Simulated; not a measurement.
# Thickness series of a HfB2/Be2C/NbC junction

Wanted: T(E), the conductance and its decay constant for HfB2/Be2C/NbC. The lower electrode is HfB2 AlB2(0001), the upper one NbC rock salt(111); the barrier is Be2C fluorite(111) (whole trilayers). In the first transport cell, after relaxation, the nearest pair of electrode and barrier is Hf–Be at 2.64 Å, at a slant, at the lower face and Nb–Be at 2.68 Å, at a slant, at the upper one. All share a net of side 3.106 Å, which strains the lower electrode by -1.4 %, the upper one by -2.4 % and the barrier by +1.4 %, against typed lattice constants near PBE's. The first steps treat the bulk electrodes alone.

Method: PBE DFT, plane waves, PAW files, in the first sound run; inputs show where later runs differ.

## (1) The structure

Symmetry: P6/mmm, No. 191, hexagonal system. The conventional cell has a = 3.106 Å, b = 3.106 Å, c = 3.524 Å, α = 90.00°, β = 90.00°, γ = 120.00°. Nearest to Hf lie 12 B at 2.51 Å. Nearest to B lie 3 B at 1.79 Å and 6 Hf at 2.51 Å. Farther neighbours are not listed.

## (2) The strained electrode, 3 atoms, electrode HfB2 AlB2(0001)

The electrode is held to the junction's net and relaxed along the normal; its spacing is used for the ideal lead layers.

Contents of input.yaml:

```yaml
crystal:
  lattice:
    - [3.106, 0.0, 0.0]
    - [-1.553, 2.6898749042, 0.0]
    - [0.0, 0.0, 3.5241244444]
  atoms:
    - { symbol: Hf, position: [0.0, 0.0, 0.0] }
    - { symbol: B, position: [0.3333333333, 0.6666666667, 0.5] }
    - { symbol: B, position: [0.6666666667, 0.3333333333, 0.5] }
kpoints:
  mp_grid: { grid: [12, 12, 9] }
scf:
  occupations: { method: fermi_dirac, width: 0.1 }
  max_iter: 150
hamiltonian:
  xc: pbe
relax:
  f_tol: 0.01
  max_steps: 40
  cell: { fix: [a, b, angles] }
```

Launch:

```console
> dft run input.yaml --threads 4 --pin off --max-ram 10240MiB --backend cpu --events-out ev --progress --plain --runs-dir out
```

Numbers of over 12 decimals in the logs are rounded to 6 here.

What it wrote:

```text
Engine: dft, aarch64-unknown-linux-gnu
Pseudopotentials: kind: paw
Pseudopotential: Hf, paw, valence charge 26, recommended cutoff 420 eV (normal), Hf.paw
Pseudopotential: B, paw, valence charge 3, recommended cutoff 420 eV (normal), B.paw
Functional definition: PBE
  parameter kappa = 0.804
  parameter beta = 0.066725
  exchange = pbe_x(kappa = kappa, mu = beta*pi^2/3)
  correlation = pbe_c(beta = beta)
Crystal: 3 atoms, lattice volume = 29.443 Å³
Basis set: ecut = 420 eV, 563 PW (Γ), exchange–correlation on 48×48×48 points (8 copies of the dense FFT grid, shifted against one another)
Bands: 20, of which v1, the nominal top of the filled ones, is band 16 counted from 1 (15 counted from 0)
Symmetry: 24 space group operations
Space group: P6/mmm (ITA 191), of the structure as read, at distance tolerance 3.1e-5 Å
k-points: 95 of 1296
Non-local potential: Hf, projectors of the file, l = 0: 3, l = 1: 2, l = 2: 2, l = 3: 3
Non-local potential: B, projectors of the file, l = 0: 2, l = 1: 2, l = 2: 1
PAW form: soft (Blöchl's): semilocal exchange-correlation on the pseudo side does not see the compensation charge
PAW one-centre angular grid: Hf, 590 points (default); XC on 64 Gauss nodes
PAW one-centre angular grid: B, 110 points (default); XC on 64 Gauss nodes
Initial density: superposition of atomic densities (neutral atoms: chi_scale 0, normalization atom), corrected by the library's trained network
Initial wavefunctions: pseudopotential atomic-orbital guess
Functional: x = pbe(κ = 0.804, μ = 0.219515), c = pbe(β = 0.066725)
SCF iter   1: F=—  HF=-16036.203771 eV  |F-HF|=—  |Δ(HF+E_count)|=         —  Δρ=1.64e-3  dr2=9.08e-4  ethr=1.77e-3  ⟨swp⟩=4.2  Hψ=7387  notcnv=0
preconditioner: auto → none  [metal: Δε(μ)=0.087 eV  Ē_g=17.487 eV  σ=0.100 eV  W_gap=0.21  n_scr=8 (ndim 8)  ℏωp=37.5 eV  f_vac=0.000  D(μ)=0.22/eV (n_scr^D=0)  sad-step TF]
SCF iter   2: F=—  HF=-16036.203557 eV  |F-HF|=—  |Δ(HF+E_count)|=   2.14e-4  Δρ=9.68e-4  dr2=3.90e-4  ethr=2.84e-6  ⟨swp⟩=2.5  Hψ=4049  notcnv=0
SCF iter   3: F=—  HF=-16036.203535 eV  |F-HF|=—  |Δ(HF+E_count)|=   2.20e-5  Δρ=6.33e-4  dr2=2.04e-4  ethr=1.22e-6  ⟨swp⟩=2.0  Hψ=3276  notcnv=0
SCF iter   4: F=—  HF=-16036.203435 eV  |F-HF|=—  |Δ(HF+E_count)|=   9.98e-5  Δρ=8.36e-5  dr2=2.13e-6  ethr=6.36e-7  ⟨swp⟩=2.0  Hψ=3365  notcnv=0
SCF iter   5: F=—  HF=-16036.203449 eV  |F-HF|=—  |Δ(HF+E_count)|=   1.42e-5  Δρ=1.64e-5  dr2=4.70e-8  ethr=6.66e-9  ⟨swp⟩=2.0  Hψ=3096  notcnv=0
SCF iter   6: F=-16036.203449 eV  HF=-16036.203449 eV  |F-HF|=1.95e-9  |Δ(HF+E_count)|=   1.19e-8  Δρ=3.38e-6  dr2=3.27e-9  ethr=1.47e-10  ⟨swp⟩=2.7  Hψ=7093  notcnv=0
SCF 1 converged in 6 iterations: F = -16036.203449 eV  dr2 = 3.27e-9
  greatest PAW one-centre occupation: 0.998 electrons in one spin orbital (limit 2), on the Hf atom at site 0 (counted from 0), in its partial waves of l = 0
relax step   1: F+E_penalty+E_count = -16036.20344943 eV  Δ(F+E_penalty+E_count) = +0.000e0 eV  max|allowed force component| = 4.318e-16 eV/Å  Δτ_max = 0.0000 Å  P = +4.298 GPa  Ω = 29.443 Å³  fix = [a, b, alpha, beta, gamma]  reactions: a +7.307, b +7.307 GPa  (6 SCF iters, dr2 threshold 1.00e-7 eV, accepted)
Crystal: 3 atoms, lattice volume = 29.258 Å³
Initial density: handed on by an earlier stage of this run
Initial wavefunctions: those handed on with the density
iter 1 solved again at ethr=5.82e-7 eV; its pass at ethr=3.10e-3 eV (dr2=1.86e-4 eV) is discarded
SCF iter   1: F=—  HF=-16036.204001 eV  |F-HF|=—  |Δ(HF+E_count)|=         —  Δρ=7.45e-4  dr2=2.05e-4  ethr=5.82e-7  ⟨swp⟩=2.2  Hψ=10509  notcnv=0
preconditioner: auto → none  [metal: Δε(μ)=0.101 eV  Ē_g=17.509 eV  σ=0.100 eV  W_gap=0.25  n_scr=8 (ndim 8)  ℏωp=37.6 eV  f_vac=0.000  D(μ)=0.22/eV (n_scr^D=0)]
SCF iter   2: F=—  HF=-16036.203965 eV  |F-HF|=—  |Δ(HF+E_count)|=   3.64e-5  Δρ=3.30e-4  dr2=3.70e-5  ethr=5.82e-7  ⟨swp⟩=2.0  Hψ=3363  notcnv=0
SCF iter   3: F=—  HF=-16036.203954 eV  |F-HF|=—  |Δ(HF+E_count)|=   1.05e-5  Δρ=1.63e-4  dr2=3.51e-6  ethr=1.16e-7  ⟨swp⟩=2.0  Hψ=3049  notcnv=0
SCF iter   4: F=—  HF=-16036.203954 eV  |F-HF|=—  |Δ(HF+E_count)|=   6.82e-8  Δρ=5.10e-5  dr2=3.84e-7  ethr=1.10e-8  ⟨swp⟩=2.0  Hψ=3364  notcnv=0
SCF iter   5: F=-16036.203954 eV  HF=-16036.203954 eV  |F-HF|=4.52e-9  |Δ(HF+E_count)|=   4.86e-8  Δρ=1.04e-5  dr2=7.81e-9  ethr=9.37e-10  ⟨swp⟩=4.1  Hψ=6793  notcnv=0
SCF 2 converged in 5 iterations: F = -16036.203954 eV  dr2 = 7.81e-9
relax step   2: F+E_penalty+E_count = -16036.20395404 eV  Δ(F+E_penalty+E_count) = -5.046e-4 eV  max|allowed force component| = 3.701e-16 eV/Å  Δτ_max = 0.0000 Å  P = +5.830 GPa  Ω = 29.258 Å³  energy of the carried Pulay correction = +2.107e-4 eV  fix = [a, b, alpha, beta, gamma]  reactions: a +8.129, b +8.129 GPa  (5 SCF iters, dr2 threshold 3.00e-7 eV, accepted)
Crystal: 3 atoms, lattice volume = 29.335 Å³
iter 1 solved again at ethr=1.01e-7 eV; its pass at ethr=3.10e-3 eV (dr2=3.24e-5 eV) is discarded
SCF iter   1: F=—  HF=-16036.204156 eV  |F-HF|=—  |Δ(HF+E_count)|=         —  Δρ=3.09e-4  dr2=3.64e-5  ethr=1.01e-7  ⟨swp⟩=2.2  Hψ=10224  notcnv=0
preconditioner: auto → none  [metal: Δε(μ)=0.096 eV  Ē_g=17.510 eV  σ=0.100 eV  W_gap=0.23  n_scr=8 (ndim 8)  ℏωp=37.6 eV  f_vac=0.000  D(μ)=0.22/eV (n_scr^D=0)]
SCF iter   2: F=—  HF=-16036.204160 eV  |F-HF|=—  |Δ(HF+E_count)|=   4.77e-6  Δρ=1.35e-4  dr2=6.50e-6  ethr=1.01e-7  ⟨swp⟩=2.0  Hψ=3347  notcnv=0
SCF iter   3: F=—  HF=-16036.204159 eV  |F-HF|=—  |Δ(HF+E_count)|=   1.90e-6  Δρ=6.65e-5  dr2=6.02e-7  ethr=2.03e-8  ⟨swp⟩=2.0  Hψ=3049  notcnv=0
SCF iter   4: F=-16036.204158 eV  HF=-16036.204159 eV  |F-HF|=3.82e-8  |Δ(HF+E_count)|=   4.34e-8  Δρ=2.05e-5  dr2=6.12e-8  ethr=9.37e-10  ⟨swp⟩=4.0  Hψ=6848  notcnv=0
SCF 3 converged in 4 iterations: F = -16036.204158 eV  dr2 = 6.12e-8
relax step   3: F+E_penalty+E_count = -16036.20415849 eV  Δ(F+E_penalty+E_count) = -2.045e-4 eV  max|allowed force component| = 3.146e-16 eV/Å  Δτ_max = 0.0000 Å  P = +5.183 GPa  Ω = 29.335 Å³  energy of the carried Pulay correction = +1.226e-4 eV  fix = [a, b, alpha, beta, gamma]  reactions: a +7.782, b +7.782 GPa  (4 SCF iters, dr2 threshold 3.00e-7 eV, accepted)
Initial wavefunctions: pseudopotential atomic-orbital guess (no wavefunctions were taken with the density)
iter 1 solved again at ethr=6.25e-9 eV; its pass at ethr=3.10e-3 eV (dr2=2.00e-6 eV) is discarded
SCF iter   1: F=—  HF=-16036.204036 eV  |F-HF|=—  |Δ(HF+E_count)|=         —  Δρ=2.09e-5  dr2=6.20e-8  ethr=6.25e-9  ⟨swp⟩=3.7  Hψ=13387  notcnv=0
preconditioner: auto → none  [metal: Δε(μ)=0.095 eV  Ē_g=17.507 eV  σ=0.100 eV  W_gap=0.23  n_scr=8 (ndim 8)  ℏωp=37.6 eV  f_vac=0.000  D(μ)=0.22/eV (n_scr^D=0)]
SCF iter   2: F=—  HF=-16036.204050 eV  |F-HF|=—  |Δ(HF+E_count)|=   1.41e-5  Δρ=9.48e-6  dr2=9.19e-9  ethr=1.94e-10  ⟨swp⟩=2.0  Hψ=3057  notcnv=0
SCF iter   3: F=—  HF=-16036.204050 eV  |F-HF|=—  |Δ(HF+E_count)|=   7.85e-9  Δρ=3.23e-6  dr2=2.50e-9  ethr=2.87e-11  ⟨swp⟩=2.0  Hψ=3414  notcnv=0
SCF iter   4: F=—  HF=-16036.204050 eV  |F-HF|=—  |Δ(HF+E_count)|=  9.31e-10  Δρ=3.86e-7  dr2=1.81e-11  ethr=1.00e-12  ⟨swp⟩=5.0  Hψ=10520  notcnv=0
SCF iter   5: F=-16036.204050 eV  HF=-16036.204050 eV  |F-HF|=4.00e-11  |Δ(HF+E_count)|=  3.64e-12  Δρ=2.46e-7  dr2=2.80e-11  ethr=1.00e-12  ⟨swp⟩=5.6  Hψ=8635  notcnv=0
SCF 4 converged in 5 iterations: F = -16036.204050 eV  dr2 = 2.80e-11
relax step   4: F+E_penalty+E_count = -16036.20405022 eV  Δ(F+E_penalty+E_count) = +1.083e-4 eV  max|allowed force component| = 3.146e-16 eV/Å  Δτ_max = 0.0000 Å  P = +5.179 GPa  Ω = 29.335 Å³  fix = [a, b, alpha, beta, gamma]  reactions: a +7.779, b +7.779 GPa  stress off target by 2.23e-2 GPa on what of the cell is left free  SCF on the basis re-selected at this cell (its energy is not comparable with the rows above)  (5 SCF iters)
basis re-selected at this cell: Δ(F+E_penalty+E_count) = +1.083e-4 eV, ΔP = -0.005 GPa vs the last step (what re-selecting the basis moved, of the pressure what is left beyond the Pulay correction that the steps carried, after the strain that the cell walked since its last selection, with what the two solves' SCF thresholds leave and, on support functions, any second-order correction that the steps lacked; it is no m [...]
SCF converged after 5 iterations
Free energy (F): -16036.204050 eV
Harris-Foulkes:  -16036.204050 eV  (|F-HF|=4.00e-11)
Internal energy: -16036.196537 eV  (E = F + TS)
E sigma→0 (E₀):  -16036.200294 eV
Entropy (-TS):   -0.007513 eV (-2.504 meV/atom)
Fermi energy:    20.852140 eV
--- Per-component energies (eV) ---
  E_band       = 137.228584
  E_kinetic    = 527.488746
  E_local      = -5252.279247  (includes V_loc(G=0)·N_el)
  E_nonlocal   = -1221.601588
  E_hartree    = 2507.353737
  E_xc         = -367.530928
  E_vxc        = -346.971783  (∫ρ·V_xc dr)
  E_paw        = -7085.667940  (= ΣΔE_a)
  E_vpaw       = 1415.884578  (= ΣTr[D̂ρ^β])
  E_aug_tail   = -0.000007  (compensation charges beyond the density's cutoff)
  E_ewald      = -5143.959311
  E_smearing   = -0.007513  (= −TS)
  E_closure    = -0.000000  (closes the sum)
  Σ components = -16036.204050   (vs F -16036.204050, Δ=0.00e0)
--- Forces (eV/Å), atoms counted from 1 ---
  atom   1  Hf     0.00000000    -0.00000000     0.00000000
  atom   2  B      0.00000000    -0.00000000     0.00000000
  atom   3  B     -0.00000000     0.00000000    -0.00000000
  max |Σ_I F_I| component: 7.40e-17 eV/Å
--- Stress (GPa, compression-positive) ---
        7.779040       0.000000      -0.000000
        0.000000       7.779040      -0.000000
       -0.000000      -0.000000      -0.022271
  P = ⅓ Tr σ = 5.1786 GPa (51.786 kbar)
--- Relaxed structure (3 steps of the walk, 3 accepted, 1 SCFs on fresh bases) ---
  F+E_penalty+E_count = -16036.20405022 eV   max|allowed force component| = 3.146e-16 eV/Å   (the final SCF, on the basis selected at the relaxed cell)
  cell:  # Å, volume = 29.3351 Å³
    - [3.106000, 0, 0]
    - [-1.553000, 2.689875, 0]
    - [0, 0, 3.511193]
  atoms:
    - { symbol: Hf, position: [0, 0, 0.0] }
    - { symbol: B, position: [0.333333, 0.666667, 0.500000] }
    - { symbol: B, position: [0.666667, 0.333333, 0.500000] }
```

Run time: 4 s. Hardware: 4 threads of Arm Neoverse V1, shared host; peak memory 0.37 GiB; 13 s of CPU time.

The steps of the relaxation:

| step | energy less that of the first step (eV) | largest force component (eV/Å) | pressure (GPa) | volume (Å³) |
| --- | --- | --- | --- | --- |
| 1 | 0.0000 | 0.0000 | 4.30 | 29.44 |
| 2 | -0.0005 | 0.0000 | 5.83 | 29.26 |
| 3 | -0.0007 | 0.0000 | 5.18 | 29.34 |
| 4* | -0.0006 | 0.0000 | 5.18 | 29.34 |

Relaxation steps marked * repeat the geometry before them on a plane-wave basis chosen anew for their cell, so energy and pressure can jump there.

The run keeps the 24 symmetry operations that it works with, so distortions that break them were not tested.

| conventional cell, symmetrised | before | after | change |
| --- | --- | --- | --- |
| a (Å) | 3.106 | 3.106 | +0.0 % |
| b (Å) | 3.106 | 3.106 | +0.0 % |
| c (Å) | 3.524 | 3.511 | -0.4 % |
| volume (Å³/atom) | 9.81 | 9.78 | -0.4 % |

The relaxed structure:

```xyz
3
Lattice="3.1060 0.0000 0.0000 -1.5530 2.6899 0.0000 0.0000 0.0000 3.5112" Properties=species:S:1:pos:R:3 pbc="T T T"
Hf    0.0000    0.0000    0.0000
B     0.0000    1.7932    1.7556
B     1.5530    0.8966    1.7556
```

Numbers from this step:

| Quantity | Value |
| --- | --- |
| free energy | -16036.2041 eV |
| Fermi energy | 20.85 eV |
| pressure | 5.179 GPa |

The cell shrank by 0.4 % in volume.

## (3) The strained electrode, 6 atoms, electrode NbC rock salt(111)

System of this step: NbC. The structure is trigonal, space group R-3m (No. 166). Conventional cell: a = 3.106 Å, b = 3.106 Å, c = 7.925 Å, α = 90.00°, β = 90.00°, γ = 120.00°. Nearest to Nb lie 6 C at 2.23 Å. C has 6 Nb at 2.23 Å nearest. Farther neighbours are not listed.

The electrode is held to the junction's net and relaxed along the normal; its spacing is used for the ideal lead layers.

input.yaml, the sections that differ from step 2:

```yaml
crystal:
  lattice:
    - [3.106, 0.0, 0.0]
    - [-1.553, 2.6898749042, 0.0]
    - [0.0, 0.0, 7.9245080791]
  atoms:
    - { symbol: Nb, position: [0.0, 0.0, 0.0] }
    - { symbol: C, position: [0.3333333333, 0.6666666667, 0.1666666667] }
    - { symbol: Nb, position: [0.6666666667, 0.3333333333, 0.3333333333] }
    - { symbol: C, position: [0.0, 0.0, 0.5] }
    - { symbol: Nb, position: [0.3333333333, 0.6666666667, 0.6666666667] }
    - { symbol: C, position: [0.6666666667, 0.3333333333, 0.8333333333] }
kpoints:
  mp_grid: { grid: [12, 12, 4] }
# scf, hamiltonian, relax: as in step 2
```

What it wrote:

```text
[...]
Crystal: 6 atoms, lattice volume = 66.207 Å³
Basis set: ecut = 420 eV, 1275 PW (Γ), exchange–correlation on 48×48×108 points (8 copies of the dense FFT grid, shifted against one another)
Bands: 32, of which v1, the nominal top of the filled ones, is band 26 counted from 1 (25 counted from 0)
Symmetry: 36 space group operations
[...]
k-points: 69 of 576
[...]
SCF iter   1: F=—  HF=-14412.871417 eV  |F-HF|=—  |Δ(HF+E_count)|=         —  Δρ=3.96e-3  dr2=1.28e-2  ethr=1.77e-3  ⟨swp⟩=5.0  Hψ=8866  notcnv=0
[...]
SCF iter   6: F=-14412.868099 eV  HF=-14412.868099 eV  |F-HF|=8.46e-10  |Δ(HF+E_count)|=   1.38e-8  Δρ=2.01e-6  dr2=2.62e-9  ethr=8.72e-11  ⟨swp⟩=1.5  Hψ=6671  notcnv=0
SCF 1 converged in 6 iterations: F = -14412.868099 eV  dr2 = 2.62e-9
[...]
relax step   1: F+E_penalty+E_count = -14412.86809889 eV  Δ(F+E_penalty+E_count) = +0.000e0 eV  max|allowed force component| = 5.997e-26 eV/Å  Δτ_max = 0.0000 Å  P = +7.015 GPa  Ω = 66.207 Å³  fix = [a, b, alpha, beta, gamma]  reactions: a +11.945, b +11.945 GPa  (6 SCF iters, dr2 threshold 1.00e-7 eV, accepted)
Crystal: 6 atoms, lattice volume = 65.582 Å³
Basis set: ecut = 420 eV, 1263 PW (Γ), exchange–correlation on 48×48×108 points (8 copies of the dense FFT grid, shifted against one another)
[...]
SCF iter   5: F=-14412.869747 eV  HF=-14412.869747 eV  |F-HF|=7.39e-10  |Δ(HF+E_count)|=   1.02e-7  Δρ=5.06e-6  dr2=1.24e-8  ethr=1.18e-9  ⟨swp⟩=4.0  Hψ=6566  notcnv=0
SCF 2 converged in 5 iterations: F = -14412.869747 eV  dr2 = 1.24e-8
relax step   2: F+E_penalty+E_count = -14412.86974691 eV  Δ(F+E_penalty+E_count) = -1.648e-3 eV  max|allowed force component| = 2.386e-26 eV/Å  Δτ_max = 0.0000 Å  P = +10.177 GPa  Ω = 65.582 Å³  energy of the carried Pulay correction = +9.361e-4 eV  fix = [a, b, alpha, beta, gamma]  reactions: a +14.006, b +14.006 GPa  (5 SCF iters, dr2 threshold 6.00e-7 eV, accepted)
Crystal: 6 atoms, lattice volume = 65.876 Å³
[...]
SCF iter   4: F=-14412.871580 eV  HF=-14412.871580 eV  |F-HF|=9.16e-9  |Δ(HF+E_count)|=   5.45e-7  Δρ=1.73e-5  dr2=1.22e-7  ethr=1.18e-9  ⟨swp⟩=2.9  Hψ=8995  notcnv=0
SCF 3 converged in 4 iterations: F = -14412.871580 eV  dr2 = 1.22e-7
relax step   3: F+E_penalty+E_count = -14412.87157954 eV  Δ(F+E_penalty+E_count) = -1.833e-3 eV  max|allowed force component| = 1.051e-25 eV/Å  Δτ_max = 0.0000 Å  P = +8.673 GPa  Ω = 65.876 Å³  energy of the carried Pulay correction = +4.956e-4 eV  fix = [a, b, alpha, beta, gamma]  reactions: a +13.023, b +13.023 GPa  (4 SCF iters, dr2 threshold 6.00e-7 eV, accepted)
[...]
SCF iter   5: F=-14412.871130 eV  HF=-14412.871130 eV  |F-HF|=0.00e0  |Δ(HF+E_count)|=  1.07e-10  Δρ=8.73e-8  dr2=2.84e-12  ethr=1.00e-12  ⟨swp⟩=4.0  Hψ=6787  notcnv=0
SCF 4 converged in 5 iterations: F = -14412.871130 eV  dr2 = 2.84e-12
relax step   4: F+E_penalty+E_count = -14412.87112959 eV  Δ(F+E_penalty+E_count) = +4.499e-4 eV  max|allowed force component| = 3.586e-27 eV/Å  Δτ_max = 0.0000 Å  P = +8.665 GPa  Ω = 65.876 Å³  fix = [a, b, alpha, beta, gamma]  reactions: a +13.018, b +13.018 GPa  stress off target by 4.24e-2 GPa on what of the cell is left free  SCF on the basis re-selected at this cell (its energy is not comparable with the rows above)  (5 SCF iters)
[...]
SCF converged after 5 iterations
Free energy (F): -14412.871130 eV
[...]
Internal energy: -14412.795673 eV  (E = F + TS)
E sigma→0 (E₀):  -14412.833401 eV
Entropy (-TS):   -0.075457 eV (-12.576 meV/atom)
Fermi energy:    19.151046 eV
[...]
--- Stress (GPa, compression-positive) ---
       13.018455       0.000000      -0.000000
        0.000000      13.018455      -0.000000
       -0.000000      -0.000000      -0.042364
  P = ⅓ Tr σ = 8.6648 GPa (86.648 kbar)
--- Relaxed structure (3 steps of the walk, 3 accepted, 1 SCFs on fresh bases) ---
[...]
cell:  # Å, volume = 65.8757 Å³
    - [3.106000, 0, 0]
    - [-1.553000, 2.689875, 0]
    - [0, 0, 7.884815]
  atoms:
    - { symbol: Nb, position: [0, 0, 0] }
    - { symbol: C, position: [0.333333, 0.666667, 0.166667] }
    - { symbol: Nb, position: [0.666667, 0.333333, 0.333333] }
    - { symbol: C, position: [0, 0, 0.500000] }
    - { symbol: Nb, position: [0.333333, 0.666667, 0.666667] }
    - { symbol: C, position: [0.666667, 0.333333, 0.833333] }
```

The job ended after 7.4 s (4 threads; peak memory 0.45 GiB).

The steps of the relaxation:

| step | energy less that of the first step (eV) | largest force component (eV/Å) | pressure (GPa) | volume (Å³) |
| --- | --- | --- | --- | --- |
| 1 | 0.0000 | 0.0000 | 7.01 | 66.21 |
| 2 | -0.0016 | 0.0000 | 10.18 | 65.58 |
| 3 | -0.0035 | 0.0000 | 8.67 | 65.88 |
| 4* | -0.0030 | 0.0000 | 8.66 | 65.88 |

Relaxation steps marked * repeat the geometry before them on a plane-wave basis chosen anew for their cell, so energy and pressure can jump there.

The run keeps the 36 symmetry operations that it works with, so distortions that break them were not tested.

| conventional cell, symmetrised | before | after | change |
| --- | --- | --- | --- |
| a (Å) | 3.106 | 3.106 | +0.0 % |
| b (Å) | 3.106 | 3.106 | +0.0 % |
| c (Å) | 7.925 | 7.885 | -0.5 % |
| volume (Å³/atom) | 11.03 | 10.98 | -0.5 % |

The relaxed structure:

```xyz
6
Lattice="3.1060 0.0000 0.0000 -1.5530 2.6899 0.0000 0.0000 0.0000 7.8848" Properties=species:S:1:pos:R:3 pbc="T T T"
Nb    0.0000    0.0000    0.0000
C     0.0000    1.7932    1.3141
Nb    1.5530    0.8966    2.6283
C     0.0000    0.0000    3.9424
Nb    0.0000    1.7932    5.2565
C     1.5530    0.8966    6.5707
```

Numbers from this step:

```
free energy  : -14412.8711 eV
Fermi energy : 19.15 eV
pressure     : 8.665 GPa
```

The cell shrank by 0.5 % in volume.

[end of part 1 of 6]

[Logs are printed without paths, hosts, clocks, repeated set-up lines and the standing remarks that a program may print on its own settings, such as how far it seeks lower states.]

[Hosts, paths, dates, database ids (printed as entryN), source tags and the programs' standing remarks are cut or masked in the printed files.]
